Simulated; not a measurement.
# BiSb (model cell, started as rocksalt type), mode at Γ of 109.3i cm⁻¹, pattern of space group no. 44: energy from the parent against largest atomic shift, fitted and tested on a withheld row

System: BiSb (model cell, started as rocksalt type), mode at Γ of 109.3i cm⁻¹, pattern of space group no. 44, 1 Bi and 1 Sb in the cell. Cell as run: a = 4.523, b = 4.523, c = 4.523 Å, angles 60.0, 60.0, 60.0°, 2 atoms. From the study “BiSb (model cell, started as rocksalt type): a soft mode frozen in”.

Method: DFT PBE, scalar-relativistic, plane waves, PAW. Settings shared by all rows: cutoff 420 eV, 12×12×12 k-mesh, Methfessel-Paxton occupations, smearing width 0.15 eV. Each path keeps the symmetry of its pattern, so a lower phase may lie along a pattern not tried. Spin-orbit coupling is left out, which can matter for the heavy elements here. A phonon run warned that its eigensolver left some bands unconverged in a pass. The starting cell was built on a prototype and not taken from a measurement, so the phase need not exist.

Computed values, one withheld:

```csv
largest atomic shift (Å),energy from the parent (meV/atom)
0,0.00
0.04,-3.30
0.08,-12.06
0.14,?
0.22,-22.43
0.32,34.52
```

Q: Choose a law, fit it, and give the withheld energy from the parent (largest atomic shift = 0.14 Å).

**Law.** Measured from the parent, where it is zero, the energy is expanded in even powers of the amplitude, as for a mode whose two signs are alike. In symbols, E = c2 u² + c4 u⁴ + c6 u⁶, with energy from the parent in meV/atom.

**Fit.** Least squares on 4 rows gives c2 = -2159.85, c4 = 44609.3 and c6 = -197509.

```csv
largest atomic shift (Å),computed,fit,computed − fit
0.04,-3.30,-3.342,0.042
0.08,-12.06,-12.048,-0.012
0.22,-22.43,-22.430,0.000
0.32,34.52,34.520,0.000
```

The quadratic term is negative, so the parent is unstable along this mode; the fit's minimum lies at u = 0.174 Å, 30 meV/atom down.

**Prediction.** At largest atomic shift = 0.14 Å the law predicts -26.683 meV/atom. The computed value is -24.81 meV/atom, 1.873 above the prediction (7.0 % of it). The row lies between fitted rows, so this is an interpolation.

So the prediction fails: the law follows the fitted rows but not this one.

Wall times in the study that this comes from, which may hold more runs than are used here (PBE, BiSb, 2 atoms, cutoff 420 eV), all on 4 threads of Arm Neoverse V2, shared host:

| run | k-mesh | q-mesh | runs | wall time |
| --- | --- | --- | --- | --- |
| SCF | 6×6×6 | – | 1 | 0.47 s |
| cell relaxation | 10×10×10 | – | 1 | 4.9 s |
| cell relaxation | 12×12×12 | – | 4 | 3.8 to 44 s each |
| DFPT phonons | 12×12×12 | – | 2 | 14 to 42 s each |
| DFPT phonons | 12×12×12 | 4×4×4 | 1 | 7 min |
| SCF | 12×12×12 | – | 19 | 1.1 to 9.4 s each |
| cell relaxation | 9×9×9 | – | 1 | 17 s |
| DFPT phonons | 9×9×9 | – | 1 | 1.7 min |

[Logs are printed without paths, hosts, clocks, repeated set-up lines and the standing remarks that a program may print on its own settings, such as how far it seeks lower states.]

[Hosts, paths, dates, database ids (printed as entryN), source tags and the programs' standing remarks are cut or masked in the printed files.]
